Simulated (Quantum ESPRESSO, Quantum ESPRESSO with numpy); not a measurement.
# CsH (invented, zincblende type): electron mobility, acoustic against temperature, fitted and tested on a withheld row

System: CsH (invented, zincblende type), 1 Cs and 1 H in the cell, space group F-43m. Cell as run: a = 4.946, b = 4.946, c = 4.946 Å, angles 60.0, 60.0, 60.0°, 2 atoms. From the study “What limits the mobility in CsH (invented, zincblende type)”.

Method: DFT PBE, scalar-relativistic, plane waves, GBRV ultrasoft pseudopotentials (Quantum ESPRESSO 7.5). Settings shared by all rows: cutoff 40 Ry, fixed occupations. The relaxation-time mobilities include in-scattering, computed again from the inputs after a first pass without it. The continuum model cannot tell whether a carrier traps itself on a few atoms, as holes do in many halides and oxides. Two models stand side by side: the polaron model dresses the carrier and counts polar modes alone, while the relaxation-time model keeps the bare mass and adds acoustic and impurity scattering, so their mobilities need not agree. Hellwarth's formula also reads low where kT is well under the phonon energy, by about 3kT/2ħω. These are closed-form models on parabolic, isotropic bands, good for trends.

Models at n = N_ionised = 1e16 cm^-3; no intervalley or optical deformation scattering.

Results; the value marked ? is withheld:

```
temperature (K)  electron mobility, acoustic (cm²/Vs)
            100                                 590.0
            150                                 321.0
            200                                 209.0
            300                                     ?
            400                                  73.7
            500                                  52.8
            700                                  31.9
```

**Question.** What electron mobility, acoustic should the row at temperature = 300 K hold? Fit a suitable law to the other rows.

**Law.** Phonon-limited mobilities often follow a power of the temperature over a limited range, a straight line of ln μ against ln T. Only rows from 200 K up are used. In symbols, ln μ = c0 + c1 ln T, with electron mobility, acoustic in cm²/Vs.

**Fit.** Least squares on 4 rows: the means are 6.01388 for ln T and 4.26785 for ln μ; the sums about the means are Sxx = 0.841449 and Sxy = -1.26266. So c1 = Sxy/Sxx = -1.5006 and c0 = 4.26785 − c1 × 6.01388 = 13.292.

```
temperature (K)    ln T    ln μ  computed     fit  computed − fit
            200  5.2983  5.3423     209.0  208.80            0.20
            400  5.9915  4.3000      73.7   73.78           -0.08
            500  6.2146  3.9665      52.8   52.79            0.01
            700  6.5511  3.4626      31.9   31.86            0.04
```

The exponent is c1 = -1.5, so μ goes as T^-1.5 over this range. This recovers the T^(−3/2) law that the deformation-potential formula has built in.

**Prediction.** At temperature = 300 K, ln T = 5.7038, the fit gives ln μ = 4.7329, so the law predicts 113.62 cm²/Vs. The computed value is 114.0 cm²/Vs, 0.38 above the prediction (0.3 % of it). The row lies between fitted rows, so this is an interpolation.

Wall times in the study that this comes from, which may hold more runs than are used here (PBE, CsH, 2 atoms, cutoff 40 Ry), on shared hosts:

| program | run | k-mesh | dense mesh | hardware | runs | wall time |
| --- | --- | --- | --- | --- | --- | --- |
| Quantum ESPRESSO's pw.x | SCF | 6×6×6 | – | 4 MPI ranks of Arm Neoverse V1 | 2 | 2.7 to 3.8 s each |
| Quantum ESPRESSO's pw.x | cell relaxation | 6×6×6 | – | 4 MPI ranks of Arm Neoverse V1 | 1 | 21 s |
| Quantum ESPRESSO's pw.x | states at fixed density | 16×16×16 | 16×16×16 | 4 MPI ranks of Arm Neoverse V1 | 1 | 30 s |
| Quantum ESPRESSO's pw.x | bands at fixed density | – | – | 4 MPI ranks of Arm Neoverse V1 | 8 | 1.9 to 23 s each |
| Quantum ESPRESSO's pw.x | SCF | 4×4×4 | – | 4 MPI ranks of Arm Neoverse V1 | 4 | 2.6 to 3.5 s each |
| Quantum ESPRESSO's pw.x | relaxation of atoms | 4×4×4 | – | 4 MPI ranks of Arm Neoverse V1 | 2 | 17 to 19 s each |
| Quantum ESPRESSO's ph.x | phonons by linear response | 6×6×6 | – | 4 MPI ranks of Arm Neoverse V1 | 1 | 44 s |
| Quantum ESPRESSO's dynmat.x | zone-centre modes, IR and Raman | 6×6×6 | – | 1 thread of Arm Neoverse V1 | 2 | 0.46 s each |

Each time is that of one step. Some steps read the files of earlier runs, which need not all be listed here.

[Launcher and loader lines and one remark on files are left out of these logs.]

[Logs are printed without paths, hosts, clocks, repeated set-up lines and the standing remarks that a program may print on its own settings, such as how far it seeks lower states.]

[Hosts, paths, dates, database ids (printed as entryN), source tags and the programs' standing remarks are cut or masked in the printed files.]
